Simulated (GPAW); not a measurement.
Entries from a set of simulations; values are calculated unless marked as measured.

```cif
data_cu5o
_symmetry_space_group_name_H-M 'P 1'
_symmetry_Int_Tables_number 1
_cell_length_a 3.6100
_cell_length_b 2.5527
_cell_length_c 25.0853
_cell_angle_alpha 90.000
_cell_angle_beta 90.000
_cell_angle_gamma 90.000
_cell_volume 231.16
loop_
_atom_site_label
_atom_site_type_symbol
_atom_site_fract_x
_atom_site_fract_y
_atom_site_fract_z
_atom_site_occupancy
Cu1 Cu 0.00000 0.00000 0.35878 1
Cu2 Cu 0.50000 0.50000 0.40966 1
Cu3 Cu 0.00000 0.00000 0.46053 1
Cu4 Cu 0.50000 0.50000 0.51190 1
Cu5 Cu 0.00000 0.00000 0.56294 1
O6 O 0.00000 0.00000 0.63205 1
_calc_subject 'O/Cu(110): work function by functional and basis'
_calc_method 'GPAW, PAW setups; slab in vacuum (and 2 further levels or steps)'
_calc_program 'GPAW 26.7.0'
_calc_settings_of_one_run 'mode pw, cutoff 500 eV, PBE, k mesh (9, 12), fermi-dirac smearing, smearing width 0.1 eV, nbands 160, dipole on, probe 6.8 Å'
_calc_cost '10 runs, 2.4 h in all on 1 thread of Arm Neoverse V1, shared host (the runs of this entry)'
_calc_notes 'This run has no spin polarisation, although Cu can carry a moment. A step this large can push the bands of the two faces into overlap; where that closed the gap, the step is pinned by the semilocal gap, which is too small. The in-plane lattice was kept as typed, which isn’t the functional’s own and leaves some strain; spin-orbit coupling and temperature are left out.'
_calc_work_function_upper_and_lower_face '8.964 and 4.323 eV'
_calc_dipole_along_the_normal '-0.236 e Å'
```

[Logs are printed without paths, hosts, clocks, repeated set-up lines and the standing remarks that a program may print on its own settings, such as how far it seeks lower states.]

[Hosts, paths, dates, database ids (printed as entryN), source tags and the programs' standing remarks are cut or masked in the printed files.]
